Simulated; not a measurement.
Some values are withheld and marked by numbers in brackets.

ZrZnAg in the AlB2 type: electron–phonon coupling and resistivity. Symmetry: P-6m2, No. 187, hexagonal system. Conventional cell: a = 4.630 Å, b = 4.630 Å, c = 2.921 Å, α = 90.00°, β = 90.00°, γ = 120.00°. Nearest to Zr lie 2 Zr at 2.92 Å and 6 Zn at 3.05 Å and 6 Ag at 3.05 Å. Nearest to Zn lie 3 Ag at 2.67 Å and 2 Zn at 2.92 Å and 6 Zr at 3.05 Å. Nearest to Ag lie 3 Zn at 2.67 Å and 2 Ag at 2.92 Å and 6 Zr at 3.05 Å. Farther neighbours are not listed. The calculation used DFT PBE, scalar-relativistic, plane waves, PAW; PAW set soft_1, with cutoff 420 eV, 6×6×9 k-mesh, Methfessel-Paxton occupations, smearing width 0.2 eV, 12×12×16 scattering mesh, 3×3×3 q-mesh, PAW set soft 1 in one of its runs. The run is PBE, q 3×3×3, k 6×6×9, scattering 12×12×16. The coupling constant λ is [2]. The log mean phonon energy ħω_log is 12.2 meV, the states at the Fermi level are 0.934 states/eV/spin/cell and the resistivity at 300 K is [1]. The Drude plasma energy is 2.69, 2.69, 6.41 eV (xx, yy, zz) and the resistivity times mean free path is 27.5, 27.5, 6.40 × 10⁻¹⁶ Ω m² (xx, yy, zz). The Hall coefficient at 300 K is 12, 12, 211 (field along x, y, z) × 10⁻¹¹ m³/C and the change between its two finest scattering meshes is λ 11 %, resistivity at 300 K 29 %. The time of that run is 15 min. It took 9 runs, 25 min in all on 4 threads of Arm Neoverse V1, shared host (the runs of this entry). The structure was built from a prototype and need not be the compound's stable phase. The resistivity is not converged: the component that moves most changes by 29 % between the two finest meshes at 300 K. The structure is a hand-built model. At 800 K the mean free path from ρℓ/ρ falls to about 0.99 nm in the direction where it is shortest, a few atomic spacings, where real metals begin to saturate below the Boltzmann values. In the run quoted no mode is imaginary at the wavevectors of the 3×3×3 mesh; wavevectors off that mesh are interpolated. Only scattering by harmonic phonons counts; impurities, grain boundaries and thermal expansion are left out. The structure was built by hand as an ordered model, and its stability against other phases was not tested.

Fill in the bracketed values.

[1] resistivity at 300 K (ZrZnAg in the AlB2 type): 103, 103, 22.1 μΩ cm (xx, yy, zz). The high-temperature form ρ = 2π k_B T λ_tr/(ħ ε₀ ω_p²) gives 107 μΩ cm along x at 300 K, against 103 from the Boltzmann equation.
[2] coupling constant λ (ZrZnAg in the AlB2 type): 0.650. On the last rung that gave a resistivity at the base settings (q 3×3×3, k 6×6×9, scattering 12×12×16), ZrZnAg in the AlB2 type has λ = 0.65 and a phonon-limited resistivity of 76.0 μΩ cm at 300 K.

[Hosts, paths, dates, database ids (printed as entryN), source tags and the programs' standing remarks are cut or masked in the printed files.]
